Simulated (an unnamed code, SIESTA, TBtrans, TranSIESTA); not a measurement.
# Al(111) with the stacking steps - - -: electron transport, part 3 of 4

A study of how the conductance of Al(111) with the stacking steps - - - changes with the level of theory. The current runs along the third cell vector; the first and last atoms are layers of the leads.

SIESTA 5.4.2, TranSIESTA 5.4.2, TBtrans 5.4.2 and the unnamed code; PBE, numerical atomic orbitals (DZP), PseudoDojo norm-conserving files converted to PSML; other levels are named step by step (the session's first sound run).

So far, transmission at the Fermi level: step 4 (T(E) at 0 V, case PBE, DZP) 1.01; step 5 (unnamed code, PBE, case plane waves) 1.03. Also open channels of the lead: step 4 1.30.

### Step 6. The junction at zero bias, case basis DZ

This step: PBE, numerical atomic orbitals (DZ), PseudoDojo norm-conserving files converted to PSML; open system by non-equilibrium Green functions (TranSIESTA 5.4.2).

Changed here: basis DZ. A smaller basis is cheaper as a rule and a larger one more complete; the conductance shows what that is worth. The electrode was run again at this level first.

Contents of DEV.fdf:

```
SystemLabel DEV
NumberOfAtoms 15
NumberOfSpecies 1
%block ChemicalSpeciesLabel
  1 13 Al
%endblock ChemicalSpeciesLabel
LatticeConstant 1.0 Ang
%block LatticeVectors
  2.856711 0.000000 0.000000
  1.428356 2.473985 0.000000
  0.000000 0.000000 34.987426
%endblock LatticeVectors
AtomicCoordinatesFormat Ang
%block AtomicCoordinatesAndAtomicSpecies
  0.000000 0.000000 1.166248 1
  1.428356 0.824662 3.498743 1
  2.856711 1.649323 5.831238 1
  0.000000 0.000000 8.163733 1
  1.428356 0.824662 10.496228 1
  2.856711 1.649323 12.828723 1
  1.428356 0.824662 15.161218 1
  0.000000 0.000000 17.493713 1
  2.856711 1.649323 19.826208 1
  0.000000 0.000000 22.158703 1
  1.428356 0.824662 24.491198 1
  2.856711 1.649323 26.823694 1
  0.000000 0.000000 29.156189 1
  1.428356 0.824662 31.488684 1
  2.856711 1.649323 33.821179 1
%endblock AtomicCoordinatesAndAtomicSpecies
XC.Functional GGA
XC.Authors PBE
PAO.BasisSize DZ
PAO.EnergyShift 0.01 Ry
PAO.SplitNorm 0.15
Mesh.Cutoff 250 Ry
ElectronicTemperature 300 K
Spin non-polarized
MaxSCFIterations 200
SCF.MustConverge true
SCF.DM.Tolerance 0.002
SCF.H.Tolerance 0.03 eV
TS.SCF.DM.Tolerance 0.0001
TS.SCF.H.Tolerance 2.205e-04 Ry
SCF.Mixer.Method Pulay
SCF.Mixer.Weight 0.05
SCF.Mixer.History 10
WriteMullikenPop 1
%block kgrid.MonkhorstPack
  10 0 0 0.0
  0 10 0 0.0
  0 0 2 0.0
%endblock kgrid.MonkhorstPack
%block TS.Elecs
  Left
  Right
%endblock TS.Elecs
%block TS.Elec.Left
  HS ELEC.TSHS
  DM-init bulk
  chemical-potential Left
  semi-inf-direction -A3
  electrode-position 1
  bulk true
  Eta 0.0001 eV
  Out-of-core true
  tbt.Out-of-core false
%endblock TS.Elec.Left
%block TS.Elec.Right
  HS ELEC.TSHS
  DM-init bulk
  chemical-potential Right
  semi-inf-direction +A3
  electrode-position end -1
  bulk true
  Eta 0.0001 eV
  Out-of-core true
  tbt.Out-of-core false
%endblock TS.Elec.Right
%block TS.ChemPots
  Left
  Right
%endblock TS.ChemPots
%block TS.ChemPot.Left
  mu V/2
  contour.eq
    begin
      C-Left
      T-Left
    end
%endblock TS.ChemPot.Left
%block TS.Contour.C-Left
  part circle
  from -30.0 eV + V/2 to -10 kT + V/2
  points 25
  method g-legendre
%endblock TS.Contour.C-Left
%block TS.Contour.T-Left
  part tail
  from prev to inf
  points 10
  method g-fermi
%endblock TS.Contour.T-Left
%block TS.ChemPot.Right
  mu -V/2
  contour.eq
    begin
      C-Right
      T-Right
    end
%endblock TS.ChemPot.Right
%block TS.Contour.C-Right
  part circle
  from -30.0 eV - V/2 to -10 kT - V/2
  points 25
  method g-legendre
%endblock TS.Contour.C-Right
%block TS.Contour.T-Right
  part tail
  from prev to inf
  points 10
  method g-fermi
%endblock TS.Contour.T-Right
TS.Elecs.Neglect.Principal true
TS.Contours.Eq.Pole 2.5 eV
%block TS.Contours.nEq
  neq
%endblock TS.Contours.nEq
%block TS.Contour.nEq.neq
  part line
  from -|V|/2 - 5 kT to |V|/2 + 5 kT
  delta 0.02 eV
  method mid-rule
%endblock TS.Contour.nEq.neq
Diag.ParallelOverK true
SaveElectrostaticPotential true
DM.UseSaveDM true
SolutionMethod transiesta
TS.Voltage 0 eV
TS.SCF.dQ.Converge false
TS.Contours.nEq.Eta 0.005 eV
```

Run with:

```console
$ OMP_NUM_THREADS=1 mpirun -n 4 siesta DEV.fdf > dz.scf0.out
```

The program printed:

```text
[...]
initatomlists: Number of atoms, orbitals, and projectors:     15   120   270
siesta: k-grid: Number of k-points = 116
ts: Voltage                                         =    0.0000 Volts
Attempting to read DM, EDM from TSDE file... Failed...
Attempting to read DM from file... Failed...
InitMesh: MESH = 24 x 24 x 360 = 207360
[...]
iscf     Eharris(eV)        E_KS(eV)     FreeEng(eV)     dDmax    Ef(eV) dHmax(eV)
[...]
ts-scf:   33    -1147.947048    -1147.945226    -1147.945226  0.000352 -4.352113  0.008791
[...]
ts-scf:   35    -1147.947678    -1147.947848    -1147.947848  0.000102 -4.352113  0.001682
ts-q:    27.175     9.179    -0.169     9.179    -0.180  0.410E-02
ts-scf:   36    -1147.948366    -1147.948106    -1147.948106  0.000031 -4.352113  0.001272
[...]
SCF Convergence by DM+H criterion
max |DM_out - DM_in|         :     0.0000311492
max |H_out - H_in|      (eV) :     0.0012719100
     Q(TS) - Q(dev)          :     0.0041005138
SCF cycle converged after 36 iterations
Total charge                  [Q]  :     45.00410
Excess charge                [dQ]  :  4.10051E-03
siesta:         Total =    -939.400662
siesta:         Fermi =      -4.352113
Job completed
```

The open region is not held to a fixed charge; it ends 0.0041 electron over neutrality, which is small.

### Step 7. Transmission at zero bias, case basis DZ

This step: PBE, numerical atomic orbitals (DZ), PseudoDojo norm-conserving files converted to PSML; open system by non-equilibrium Green functions (TBtrans 5.4.2).

Contents of TBT.fdf:

```
TS.Voltage 0 eV
%block TBT.k
  18 0 0 0.0
  0 18 0 0.0
  0 0 1 0.0
%endblock TBT.k
%block TBT.Contour.line
  from -1.02 eV to 1.02 eV
  delta 0.04 eV
  method mid-rule
%endblock TBT.Contour.line
TBT.T.Bulk true
TBT.DOS.Gf true
TBT.T.Eig 0
TBT.Elecs.Eta 0.0001 eV
%include DEV.fdf
```

Run with:

```console
$ OMP_NUM_THREADS=1 mpirun -n 4 tbtrans TBT.fdf > dz.tbt0.out
```

The program printed:

```text
[set-up: chosen lines alone; mixer, timer, moment and ruler lines and repeats of a warning are left out throughout]
                           *  WELCOME TO TBtrans  *
reinit: Reading from file TBT.fdf
reinit: System Label: DEV
tbt: Number of transport k-points = 164
tbt: Electronic temperature (reference)             =  300.0000 K
tbt: No applied bias
tbt:           >> Electrodes <<
tbt: >> Left
tbt:   Chemical shift                               =    0.000000 eV
tbt:   Electronic temperature                       =  300.000000 K
[...]
Overlap          :  S(20,3916)|@R=2 =   0.00
 Right principal cell is extending out with 54 elements:
    Atom 1 connects with atom 3
    Orbital 4 connects with orbital 20
    Hamiltonian value: |H(4,6044)|@R=-2 =  0.399E-07 eV
    Overlap          :  S(4,6044)|@R=-2 =   0.00
Region (9): [A]-device
  [ 4 -- 12 ]
  [ 1 -- 3 ]
  [ 4 -- 7 ]
  [ 13 -- 15 ]
  [ 9 -- 12 ]
Region (3): [TRI] device region
tbt: Estimated file size of DEV.TBT.nc: 3.934 MB
[...]
Currents (ensure entire Fermi function window):
Left -> Right, V [V] / I [A]:  0.00000     V /  0.00000     A
Left -> Right, V [V] / P [W]:  0.00000     V /  0.00000     W
```

One spin. Table of transmission by energy, zero at the Fermi level:

| energy (eV) | transmission |
| --- | --- |
| -1.000 | 0.867 |
| -0.960 | 0.891 |
| -0.880 | 0.933 |
| -0.840 | 0.942 |
| -0.800 | 0.951 |
| -0.760 | 0.959 |
| -0.720 | 0.930 |
| -0.680 | 0.958 |
| -0.640 | 0.947 |
| -0.560 | 0.901 |
| -0.520 | 0.890 |
| -0.440 | 0.918 |
| -0.400 | 0.930 |
| -0.360 | 0.969 |
| -0.280 | 0.998 |
| -0.240 | 1.03 |
| -0.200 | 1.01 |
| -0.120 | 1.02 |
| -0.080 | 1.02 |
| -0.040 | 0.976 |
| 0.000 | 0.973 |
| 0.040 | 0.988 |
| 0.080 | 0.980 |
| 0.120 | 1.03 |
| 0.200 | 1.07 |
| 0.240 | 1.07 |
| 0.280 | 1.10 |
| 0.360 | 1.10 |
| 0.400 | 1.14 |
| 0.440 | 1.19 |
| 0.480 | 1.20 |
| 0.520 | 1.20 |
| 0.560 | 1.19 |
| 0.640 | 1.19 |
| 0.680 | 1.19 |
| 0.720 | 1.19 |
| 0.800 | 1.20 |
| 0.840 | 1.20 |
| 0.880 | 1.19 |
| 0.960 | 1.24 |
| 1.000 | 1.26 |

The conductance is 0.984 G0, 5.1 % under that of the case PBE, DZP. Per area that is a resistance of 9.3e-4 Ω µm², or 0.253 fΩ m² once the contact resistance of the lead's 1.353 channels (thermal mean) is taken off.

### Step 8. Self-consistent junction, 0 V, case basis SZP

This step: PBE, numerical atomic orbitals (SZP), PseudoDojo norm-conserving files converted to PSML; open system by non-equilibrium Green functions (TranSIESTA 5.4.2).

Changed here: basis SZP. A smaller basis is cheaper as a rule and a larger one more complete; the conductance shows what that is worth. The electrode was run again at this level first.

Edit DEV.fdf of step 6 so:

```diff
@@ -32,3 +32,3 @@
 XC.Authors PBE
-PAO.BasisSize DZ
+PAO.BasisSize SZP
 PAO.EnergyShift 0.01 Ry
```

Run with:

```console
$ OMP_NUM_THREADS=1 mpirun -n 4 siesta DEV.fdf > szp.scf0.out
```

The program printed:

```text
[...]
initatomlists: Number of atoms, orbitals, and projectors:     15   135   270
siesta: k-grid: Number of k-points = 116
ts: Voltage                                         =    0.0000 Volts
Attempting to read DM, EDM from TSDE file... Failed...
Attempting to read DM from file... Failed...
InitMesh: MESH = 24 x 24 x 360 = 207360
[...]
iscf     Eharris(eV)        E_KS(eV)     FreeEng(eV)     dDmax    Ef(eV) dHmax(eV)
[...]
ts-scf:   10    -1139.055125    -1139.053853    -1139.053853  0.000090 -4.815774  0.011189
[...]
ts-scf:   12    -1139.052181    -1139.054939    -1139.054939  0.000052 -4.815774  0.003566
ts-q:    26.393     8.388     0.609     8.388     0.610 -0.300E-03
ts-scf:   13    -1139.055092    -1139.055012    -1139.055012  0.000004 -4.815774  0.001235
[...]
SCF Convergence by DM+H criterion
max |DM_out - DM_in|         :     0.0000044226
max |H_out - H_in|      (eV) :     0.0012349961
     Q(TS) - Q(dev)          :    -0.0002996336
SCF cycle converged after 13 iterations
Total charge                  [Q]  :     44.99970
Excess charge                [dQ]  : -2.99634E-04
siesta:         Total =    -940.536398
siesta:         Fermi =      -4.815774
Job completed
```

The open region is not held to a fixed charge; it ends 3.0e-4 electron under neutrality, which is small.

### Step 9. Transmission at zero bias, case basis SZP

This step: PBE, numerical atomic orbitals (SZP), PseudoDojo norm-conserving files converted to PSML; open system by non-equilibrium Green functions (TBtrans 5.4.2).

TBT.fdf is that of step 7.

Run with:

```console
$ OMP_NUM_THREADS=1 mpirun -n 4 tbtrans TBT.fdf > szp.tbt0.out
```

The program printed:

```text
[set-up: chosen lines alone; mixer, timer, moment and ruler lines and repeats of a warning are left out throughout]
                           *  WELCOME TO TBtrans  *
reinit: Reading from file TBT.fdf
reinit: System Label: DEV
tbt: Number of transport k-points = 164
tbt: Electronic temperature (reference)             =  300.0000 K
tbt: No applied bias
tbt:           >> Electrodes <<
tbt: >> Left
tbt:   Chemical shift                               =    0.000000 eV
tbt:   Electronic temperature                       =  300.000000 K
[...]
Overlap          :  S(25,4408)|@R=2 =   0.00
 Right principal cell is extending out with 384 elements:
    Atom 1 connects with atom 3
    Orbital 7 connects with orbital 25
    Hamiltonian value: |H(7,6802)|@R=-2 =  0.108E-06 eV
    Overlap          :  S(7,6802)|@R=-2 =   0.00
Region (9): [A]-device
  [ 4 -- 12 ]
  [ 1 -- 3 ]
  [ 4 -- 7 ]
  [ 13 -- 15 ]
  [ 9 -- 12 ]
Region (3): [TRI] device region
tbt: Estimated file size of DEV.TBT.nc: 4.413 MB
[...]
Currents (ensure entire Fermi function window):
Left -> Right, V [V] / I [A]:  0.00000     V /  0.00000     A
Left -> Right, V [V] / P [W]:  0.00000     V /  0.00000     W
```

One spin. Table of transmission by energy, zero at the Fermi level:

energy (eV), transmission and a bar from the least value:
```
   -1.000       0.94 #
   -0.920       0.93 
   -0.800       1.00 ######
   -0.720       1.03 ##########
   -0.600       0.99 ######
   -0.520       0.97 ####
   -0.440       0.99 ######
   -0.320       0.96 ###
   -0.240       0.98 #####
   -0.160       1.00 #######
   -0.120       1.05 ###########
   -0.040       1.03 #########
    0.000       1.01 #######
    0.040       1.03 ##########
    0.160       1.08 ##############
    0.240       1.12 ##################
    0.320       1.16 #####################
    0.440       1.19 #########################
    0.520       1.21 ##########################
    0.600       1.22 ###########################
    0.720       1.25 ##############################
    0.800       1.22 ###########################
    0.880       1.24 #############################
    0.920       1.23 ############################
    1.000       1.21 ###########################
```

The conductance is 1.03 G0, 0.91 % under that of the case PBE, DZP. Per area that is a resistance of 8.9e-4 Ω µm², or 0.203 fΩ m² once the contact resistance of the lead's 1.330 channels (thermal mean) is taken off.

### Step 10. Self-consistent junction, 0 V, case functional LDA

This step: LDA, numerical atomic orbitals (DZP), PseudoDojo norm-conserving files converted to PSML; open system by non-equilibrium Green functions (TranSIESTA 5.4.2).

Changed here: functional LDA. The functional moves the levels of the channel against the Fermi level. The electrode was run again at this level first.

Edit DEV.fdf of step 8 so:

```diff
@@ -30,5 +30,5 @@
 %endblock AtomicCoordinatesAndAtomicSpecies
-XC.Functional GGA
-XC.Authors PBE
-PAO.BasisSize SZP
+XC.Functional LDA
+XC.Authors PW92
+PAO.BasisSize DZP
 PAO.EnergyShift 0.01 Ry
```

Run with:

```console
$ OMP_NUM_THREADS=1 mpirun -n 4 siesta DEV.fdf > lda.scf0.out
```

The program printed:

```text
[...]
initatomlists: Number of atoms, orbitals, and projectors:     15   195   270
siesta: k-grid: Number of k-points = 116
ts: Voltage                                         =    0.0000 Volts
Attempting to read DM, EDM from TSDE file... Failed...
Attempting to read DM from file... Failed...
InitMesh: MESH = 24 x 24 x 360 = 207360
[...]
iscf     Eharris(eV)        E_KS(eV)     FreeEng(eV)     dDmax    Ef(eV) dHmax(eV)
[...]
ts-scf:   15    -1163.502564    -1163.501371    -1163.501371  0.000042 -5.011389  0.004728
[...]
ts-scf:   17    -1163.499067    -1163.501095    -1163.501095  0.000027 -5.011389  0.005494
ts-q:    26.034     8.038     0.967     8.038     0.961  0.613E-03
ts-scf:   18    -1163.501201    -1163.501147    -1163.501147  0.000028 -5.011389  0.001500
[...]
SCF Convergence by DM+H criterion
max |DM_out - DM_in|         :     0.0000275931
max |H_out - H_in|      (eV) :     0.0015003068
     Q(TS) - Q(dev)          :     0.0006133677
SCF cycle converged after 18 iterations
Total charge                  [Q]  :     45.00061
Excess charge                [dQ]  :  6.13368E-04
siesta:         Total =    -963.000140
siesta:         Fermi =      -5.011389
Job completed
```

The open region is not held to a fixed charge; it ends 6.1e-4 electron over neutrality, which is small.

### Step 11. T(E) at 0 V, case functional LDA

This step: LDA, numerical atomic orbitals (DZP), PseudoDojo norm-conserving files converted to PSML; open system by non-equilibrium Green functions (TBtrans 5.4.2).

TBT.fdf is that of step 9.

Run with:

```console
$ OMP_NUM_THREADS=1 mpirun -n 4 tbtrans TBT.fdf > lda.tbt0.out
```

The program printed:

```text
[set-up: chosen lines alone; mixer, timer, moment and ruler lines and repeats of a warning are left out throughout]
                           *  WELCOME TO TBtrans  *
reinit: Reading from file TBT.fdf
reinit: System Label: DEV
tbt: Number of transport k-points = 164
tbt: Electronic temperature (reference)             =  300.0000 K
tbt: No applied bias
tbt:           >> Electrodes <<
tbt: >> Left
tbt:   Chemical shift                               =    0.000000 eV
tbt:   Electronic temperature                       =  300.000000 K
[...]
Overlap          :  S(37,6368)|@R=2 =   0.00
 Right principal cell is extending out with 384 elements:
    Atom 1 connects with atom 3
    Orbital 11 connects with orbital 37
    Hamiltonian value: |H(11,9826)|@R=-2 =  0.647E-07 eV
    Overlap          :  S(11,9826)|@R=-2 =   0.00
Region (9): [A]-device
  [ 4 -- 12 ]
  [ 1 -- 3 ]
  [ 4 -- 7 ]
  [ 13 -- 15 ]
  [ 9 -- 12 ]
Region (3): [TRI] device region
tbt: Estimated file size of DEV.TBT.nc: 6.328 MB
[...]
Currents (ensure entire Fermi function window):
Left -> Right, V [V] / I [A]:  0.00000     V /  0.00000     A
Left -> Right, V [V] / P [W]:  0.00000     V /  0.00000     W
```

One spin. Table of transmission by energy, zero at the Fermi level:

energy (eV), transmission and a bar from the least value:
```
   -1.000       0.95 #
   -0.920       0.94 
   -0.880       0.96 #
   -0.800       0.98 ####
   -0.720       1.04 #########
   -0.680       1.05 ##########
   -0.640       1.03 ########
   -0.600       1.00 ######
   -0.520       0.99 ####
   -0.440       0.98 ####
   -0.360       1.00 ######
   -0.320       1.03 ########
   -0.240       1.02 #######
   -0.160       1.05 ##########
   -0.120       1.09 ##############
   -0.040       1.04 #########
    0.000       1.05 ##########
    0.040       1.05 ##########
    0.120       1.09 ##############
    0.160       1.10 ##############
    0.240       1.14 ###################
    0.320       1.17 ######################
    0.360       1.20 #########################
    0.400       1.23 ###########################
    0.440       1.20 ########################
    0.520       1.21 #########################
    0.600       1.22 ##########################
    0.640       1.23 ###########################
    0.720       1.25 #############################
    0.800       1.26 ##############################
    0.880       1.24 ############################
    0.920       1.23 ############################
    1.000       1.23 ###########################
```

The conductance is 1.05 G0, 1.6 % over that of the case PBE, DZP. Per area that is a resistance of 8.7e-4 Ω µm², or 0.188 fΩ m² once the contact resistance of the lead's 1.343 channels (thermal mean) is taken off.

### Step 12. Self-consistent junction, 0 V, case basis SZ

This step: PBE, numerical atomic orbitals (SZ), PseudoDojo norm-conserving files converted to PSML; open system by non-equilibrium Green functions (TranSIESTA 5.4.2).

Changed here: basis SZ. A smaller basis is cheaper as a rule and a larger one more complete; the conductance shows what that is worth. The electrode was run again at this level first.

Edit DEV.fdf of step 10 so:

```diff
@@ -30,5 +30,5 @@
 %endblock AtomicCoordinatesAndAtomicSpecies
-XC.Functional LDA
-XC.Authors PW92
-PAO.BasisSize DZP
+XC.Functional GGA
+XC.Authors PBE
+PAO.BasisSize SZ
 PAO.EnergyShift 0.01 Ry
```

Run with:

```console
$ OMP_NUM_THREADS=1 mpirun -n 4 siesta DEV.fdf > sz.scf0.out
```

The program printed:

```text
[...]
initatomlists: Number of atoms, orbitals, and projectors:     15    60   270
siesta: k-grid: Number of k-points = 116
ts: Voltage                                         =    0.0000 Volts
Attempting to read DM, EDM from TSDE file... Failed...
Attempting to read DM from file... Failed...
InitMesh: MESH = 24 x 24 x 360 = 207360
[...]
iscf     Eharris(eV)        E_KS(eV)     FreeEng(eV)     dDmax    Ef(eV) dHmax(eV)
[...]
ts-scf:   10    -1145.883449    -1145.883886    -1145.883886  0.000213 -3.999104  0.017418
[...]
ts-scf:   12    -1145.882328    -1145.884016    -1145.884016  0.000275 -3.999104  0.001651
ts-q:    26.921     8.912     0.080     8.912     0.084 -0.231E-02
ts-scf:   13    -1145.883707    -1145.883864    -1145.883864  0.000013 -3.999104  0.000737
[...]
SCF Convergence by DM+H criterion
max |DM_out - DM_in|         :     0.0000130120
max |H_out - H_in|      (eV) :     0.0007368764
     Q(TS) - Q(dev)          :    -0.0023133957
SCF cycle converged after 13 iterations
Total charge                  [Q]  :     44.99769
Excess charge                [dQ]  : -2.31340E-03
siesta:         Total =    -933.296802
siesta:         Fermi =      -3.999104
Job completed
```

The open region is not held to a fixed charge; it ends 0.0023 electron under neutrality, which is small.

(Part 3 of 4 ends here.)

[Logs are printed without paths, hosts, clocks, repeated set-up lines and the standing remarks that a program may print on its own settings, such as how far it seeks lower states.]

[Hosts, paths, dates, database ids (printed as entryN), source tags and the programs' standing remarks are cut or masked in the printed files.]

[The hand estimate by Mott's formula is printed only where it lies within 25 % of the full integral.]
